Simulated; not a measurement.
Entries from a set of simulations; values are calculated unless marked as measured.

```
The 1T-CoBrI monolayer under a gate
1.0
     3.62790    0.00000    0.00000
    -1.81395    3.14185    0.00000
     0.00000    0.00000   35.40711
I Co Br
1 1 1
Direct
  0.66667 0.33333 0.46177
  0.00000 0.00000 0.50171
  0.33333 0.66667 0.53823
# method: plane-wave DFT, LDA, built-in PAW (and 1 further level or step)
# program: unnamed code
# settings of one run: cutoff 420 eV, 48×48×1 k-mesh, Fermi-Dirac occupations, smearing width 0.02585 eV, collinear spin, 1 layers, stack 1T-CoBrI monolayer, gates one, above, added electrons 0, PAW set soft 2, distance from the layer to a gate 5 Å, starting moments 0.03 0.82 0.05 μB
# cost: 11 runs, 22 min in all on 8 threads of Intel Xeon 6975P-C (Granite Rapids), shared host (the runs of this entry)
# notes: The run is spin-polarised, with a total moment of 1.00 μB a cell (absolute 1.04). The program’s warnings: xc potential rough in thin density. Spin-orbit coupling is left out, which matters for the bands of elements this heavy.
# gap with uncharged gates: none
# gate voltage at 11×10¹³ holes per cm²: -8.19 V
# gate voltage at 6×10¹³ electrons per cm²: +4.30 V
# total capacitance near 9×10¹³ holes per cm²: 2.13 µF/cm²
```

[Logs are printed without paths, hosts, clocks, repeated set-up lines and the standing remarks that a program may print on its own settings, such as how far it seeks lower states.]

[Hosts, paths, dates, database ids (printed as entryN), source tags and the programs' standing remarks are cut or masked in the printed files.]

[Maps of the electrostatic potential energy from the program leave out the sawtooth potential of an applied field or a dipole correction, so their vacuum need not be flat; planar profiles and work functions include it.]
